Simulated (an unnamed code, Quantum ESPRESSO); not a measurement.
# 1T-TiS2, 2 layers, AA stacking against a metal electrode: the electrode's level over the Fermi level at a withheld member of a series

Method. Quantum ESPRESSO 7.5, PBE, GBRV ultrasoft. The slab is relaxed neutral under PBE-D3(BJ), then held. ESM with bc3: vacuum below and a metal electrode about 6 Å above the top atoms. Fermi-Dirac smearing of 0.004 Ry and a dense mesh. Charges are set per cell from the starting area. The series steps the charge of the slab (positive: electrons removed).

| charge of the slab | electrode's level over the Fermi level (eV) |
| --- | --- |
| 1 ×10¹³ e/cm² | 6.878 |
| 2 ×10¹³ e/cm² | 7.925 |
| 3 ×10¹³ e/cm² | 8.977 |
| 4.5 ×10¹³ e/cm² | 10.565 |
| 7 ×10¹³ e/cm² | 13.228 |
| 8 ×10¹³ e/cm² | 14.296 |

**Question.** What is the electrode's level over the Fermi level at 6 ×10¹³ e/cm²?

**Fit.** The rows at 4.5 ×10¹³ e/cm² and 7 ×10¹³ e/cm² give a slope of (13.228 − (10.565))/(7 − (4.5)) = 1.065, so a straight line gives 12.163 eV. A parabola through these and the row at 3 ×10¹³ e/cm² gives 12.160 eV.

**The withheld run.** 12.161 eV. The line misses by +0.002 and the parabola by −0.001 eV. Both misses are under 5 % of the step from the nearer row.

**Limits.** Vacuum fills the gap; ions don't answer the charge; added electrons can spill towards the electrode at the most negative charges. Charges count on the starting cell, which the relaxation changed by some per cent. Members without a usable value, or on the other side of zero field or charge, are not listed.

Measured cost of this study's runs, whether or not they are used above (Quantum ESPRESSO's pw.x, SCF, PBE, TiS2, 6 atoms, k-mesh 24×24×1, cutoff 40 Ry): 10 runs, 4.6 to 5.9 min each, on 4 MPI ranks of Arm Neoverse V1, shared host.
